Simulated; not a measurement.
# Al3InAs4 (In on 25 % of the Al sites, one arrangement): spectral function in the small cell's zone, part 3 of 3

Wanted: the spectral function A(k,E) of Al3InAs4 (In on 25 % of the Al sites, one arrangement) along the parent's path. Spin–orbit coupling is left out of the bands unless a step names it.

DFT, LDA, plane-wave PAW, scalar-relativistic; PAW set soft_1.

So far: Starting point; Relaxing the atoms; Unfolding onto the small cell.

The structure was built from a prototype and need not be the compound's stable phase.

### 3. Unfolding onto the small cell (continued)

Sums over each group's atoms; left-over states aren't shared out by site. Site centres, by row:

| group | element | shell | occupied states | centre of occupied part (eV) | centre up to the window's top (eV) |
| --- | --- | --- | --- | --- | --- |
| Al1 | Al | 3s | 5.36 | -5.878 | -2.496 |
| Al1 | Al | 3p | 10.32 | -4.494 | -1.297 |
| In2 | In | 5s | 2.17 | -5.831 | -2.629 |
| In2 | In | 5p | 3.394 | -4.083 | -1.402 |
| In2 | In | 4d | 19.96 | -13.84 | -13.83 |
| As9 | As | 4s | 11.81 | -9.828 | -7.662 |
| As9 | As | 4p | 30.6 | -2.63 | -1.85 |

Window up to 4.4 eV. Shell moments, by row:

| element | shell | occupied states an atom | centre of occupied part (eV) | rms width of occupied part (eV) | centre up to the window's top (eV) | rms width up to the window's top (eV) |
| --- | --- | --- | --- | --- | --- | --- |
| Al | 3s | 0.8934 | -5.878 | 2.887 | -2.496 | 4.895 |
| Al | 3p | 1.72 | -4.494 | 3.699 | -1.297 | 4.738 |
| In | 5s | 1.085 | -5.831 | 2.646 | -2.629 | 4.702 |
| In | 5p | 1.697 | -4.083 | 3.778 | -1.402 | 4.649 |
| In | 4d | 9.979 | -13.84 | 0.9514 | -13.83 | 1.058 |
| As | 4s | 1.476 | -9.828 | 2.228 | -7.662 | 5.201 |
| As | 4p | 3.825 | -2.63 | 1.863 | -1.85 | 2.645 |

The spectra weight each projected shell by its atomic cross section (Dirac–Hartree–Slater) and angular factor, for unpolarised light with the analyser at 54.7° from the beam. Broadening, on top of any smearing of the DOS itself: a Gaussian of 0.2 eV and a Lorentzian of 0.2 eV plus 0.05 times the binding energy (full widths), Fermi edge at 300 K. Curves are cut 10 eV under the photon energy, above any shell that the free atom's threshold puts out of reach, or at the lower edge of the window: 11.2 eV at 21.2 eV, 15.9 eV at 60 eV, 15.9 eV at 400 eV, 15.9 eV at 1486.7 eV and 15.9 eV at 5414.7 eV. Dipole terms alone, which is rough above 3 keV; no background, satellites or final-state effects.

Share of each shell in the spectrum's area (%), by photon energy:

| shell | 21.2 eV | 60 eV | 400 eV | 1486.7 eV | 5414.7 eV |
| --- | --- | --- | --- | --- | --- |
| Al 3s | 1.8 | 0.9 | 2.2 | 2.0 | 2.6 |
| Al 3p | 1.7 | 1.4 | 1.5 | 0.4 | 0.2 |
| In 5s | 0.0 | 0.1 | 0.7 | 1.2 | 3.5 |
| In 5p | 2.9 | 0.1 | 0.5 | 0.9 | 1.8 |
| In 4d | 0.0 | 94.2 | 73.5 | 66.6 | 42.1 |
| As 4s | 0.2 | 1.6 | 7.5 | 11.6 | 29.5 |
| As 4p | 93.3 | 1.6 | 14.0 | 17.3 | 20.4 |

Cross sections used, in Mb an electron:

| shell | 21.2 eV | 60 eV | 400 eV | 1486.7 eV | 5414.7 eV |
| --- | --- | --- | --- | --- | --- |
| Al 3s | 0.15 | 0.11 | 0.0054 | 3.5e-4 | 1.3e-5 |
| Al 3p | 0.070 | 0.084 | 0.0019 | 4.0e-5 | 4.4e-7 |
| In 5s | 0.0079 | 0.042 | 0.0043 | 5.0e-4 | 4.3e-5 |
| In 5p | 0.37 | 0.018 | 0.0019 | 2.4e-4 | 1.4e-5 |
| In 4d | - | 3.0 | 0.049 | 0.0031 | 5.7e-5 |
| As 4s | 0.0061 | 0.085 | 0.0084 | 9.1e-4 | 6.7e-5 |
| As 4p | 1.3 | 0.033 | 0.0060 | 5.2e-4 | 1.8e-5 |

States with weight above 0.08 nearest the zero at L of the zone, within the window kept, -5.8 to 4.6 eV (levels that the program groups as degenerate share a row):

| E (eV) | weight, total |
| --- | --- |
| -5.82 | 0.25 |
| -5.52 | 0.75 |
| -1.05 | 0.50 |
| -0.97 | 0.75 |
| -0.55 | 0.75 |
| 1.43 | 0.25 |
| 1.80 | 0.75 |
| 4.40 | 0.75 |

States with weight above 0.08 nearest the zero at Γ of the zone, within the window kept, -5.8 to 4.6 eV (levels that the program groups as degenerate share a row):

| E (eV) | weight, total |
| --- | --- |
| -2.13 | 0.09 |
| 0.00 | 2.65 |
| 1.23 | 0.94 |
| 1.51 | 0.20 |
| 4.21 | 2.90 |

States with weight above 0.08 nearest the zero at X of the zone, within the window kept, -5.8 to 4.6 eV (levels that the program groups as degenerate share a row):

| E (eV) | weight, total |
| --- | --- |
| -5.63 | 0.33 |
| -5.45 | 0.66 |
| -2.24 | 1.00 |
| -2.13 | 0.97 |
| 0.00 | 0.12 |
| 1.51 | 0.93 |
| 1.64 | 0.32 |
| 2.45 | 0.66 |

States with weight above 0.08 nearest the zero at U of the zone, within the window kept, -5.8 to 4.6 eV (levels that the program groups as degenerate share a row):

| E (eV) | weight, total |
| --- | --- |
| -5.31 | 0.93 |
| -3.37 | 0.96 |
| -1.79 | 0.92 |
| 2.11 | 0.91 |
| 4.28 | 0.11 |

The largest force component on a free atom is 0.017 eV/Å, so the atoms are at rest for these settings too.

### 4. Summary of results

```json
{"least gap of the main run, on its meshes and path": "1.23 eV", "valence top among the solved points": "0.00 eV, weight 0.88 at (0.00, 0.00, 0.00) of the small cell's zone", "conduction bottom among the solved points": "1.23 eV, weight 0.94 at (0.00, 0.00, 0.00) of the small cell's zone", "weight of the stored levels near the edges (6 eV each way at most) held by levels of under half a state": "14 %, in 7.8 levels a point", "strongest listed peak within 13 eV of the zero, at 1486.7 eV": "10.2 eV binding, mostly As 4s", "strongest listed peak within 13 eV of the zero, at 21.2 eV": "1.7 eV binding, mostly As 4p"}
```

**Reading.** In Al3InAs4 (In on 25 % of the Al sites, one arrangement), 74 % of the unfolded weight of the stored levels near the edges (6 eV each way at most) lies in levels of weight 0.8 or more, which follow one band of the small cell, and 14 % in levels under 0.5; close or degenerate levels can share a band's weight without a visible splitting, and the cell has a gap of 1.23 eV. At 21.2 eV the valence spectrum has its highest listed peaks within 10.8 eV at 1.1 eV (As 4p), 1.7 eV (As 4p), 2.6 eV (As 4p) and 5.2 eV (As 4p). At 1486.7 eV the valence spectrum has its highest listed peaks within 13 eV at 1.2 eV (As 4p), 1.7 eV (As 4p), 2.6 eV (As 4p), 5.2 eV (As 4p) and 10.2 eV (As 4s), and the deeper In 4d line at 14.0 eV is higher still (without the spin–orbit splitting that a measurement shows). The shell named is the one with most of the intensity, cross sections included, not always the one with most states there. In the main run, from 1486.7 eV towards hard X-rays the As 4s share grows by 18 points, as its cross section falls more slowly with photon energy than those of the shells it gains on. Semilocal functionals put filled localised shells such as In 4d too near the top of the filled states. The spectra rest on a 4×4×4 mesh, so closely spaced maxima can be ripples of the mesh. Spin–orbit coupling is left out, which matters for the heavy atoms here. Semilocal Kohn–Sham gaps are too small. Point labels of the unfolded spectra are those of the small cell's ideal zone; band tables of other cells use their own zones, and a strained cell shifts the points a little. One cell of 16 atoms and one direction of each star were sampled; over many such cells the split levels would merge into broadened bands.

What the underlying runs cost (LDA, Al3InAs4, 16 atoms, k-mesh 4×4×4, cutoff 420 eV), all on 4 threads of Intel Xeon 6975P-C (Granite Rapids), shared host:

| run | wall time |
| --- | --- |
| relaxation of atoms | 21 s |
| SCF, states at listed k-points and DOS | 31 s |

[Logs are printed without paths, hosts, clocks, repeated set-up lines and the standing remarks that a program may print on its own settings, such as how far it seeks lower states.]

[Hosts, paths, dates, database ids (printed as entryN), source tags and the programs' standing remarks are cut or masked in the printed files.]

[Maps of the electrostatic potential energy from the program leave out the sawtooth potential of an applied field or a dipole correction, so their vacuum need not be flat; work functions include it.]
